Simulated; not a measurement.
Consider MnS2 (1H sheet).

The cell holds 3 atoms: 1 Mn and 2 S. Cell: a = 3.030 Å, b = 3.030 Å, c = 30.002 Å, α = 90.0°, β = 90.0°, γ = 120.0°. Vacuum lies along c.

```xyz
3
Lattice="-2.6237 1.5148 0.0000 0.0000 -3.0296 0.0000 0.0000 0.0000 30.0017" Properties=species:S:1:pos:R:3
Mn    0.0000    0.0000    9.3954
S    -0.8746   -1.5148   10.7636
S    -0.8746   -1.5148    8.0272
```

The structure was relaxed with LDA. The structure was generated from a model, not taken from a measurement. The runs that relaxed it are not among those shown. The program's search for lower electronic states was switched off, so nothing shows that the state found is the lowest. PAW set soft_2, made with PBE.

A constrained-RPA run (non-magnetic LDA; Mn d + anion p, bands v8 to c3, 6×6×1 mesh, medium accuracy) builds 11 functions on bands 10 eV wide, with 15.0 electrons in the window. The bare on-site interaction is 20.6 eV and the bare J 0.70 eV.

**Question.** Estimate U, U′ and J.

On the Mn d shell, U = 8.45 eV (41 % of the bare value), U′ = 7.31 eV, J = 0.57 eV.

The parent state is non-magnetic and the interaction static (zero frequency); U depends on the window and the orbitals, so it belongs to this model alone. A window that holds the anion p bands defines a model with explicit ligands; its U belongs to that model and is not the U of DFT+U.

Cost of the run (SCF and constrained RPA, LDA, MnS2, 3 atoms, k-mesh 12×12×1, cutoff 420 eV, screening k-mesh 6×6×1): 10 min of wall time on 4 threads of Arm Neoverse V1, shared host.

[Paths, hosts, dates, memory and timing lines, banners, echoed tables and standing remarks are left out of the program output.]

[Logs are printed without paths, hosts, clocks, repeated set-up lines and the standing remarks that a program may print on its own settings, such as how far it seeks lower states.]

[Runs of the session that timed out or met a known fault of the program may be left out.]

[Hosts, paths, dates, database ids (printed as entryN), source tags and the programs' standing remarks are cut or masked in the printed files.]
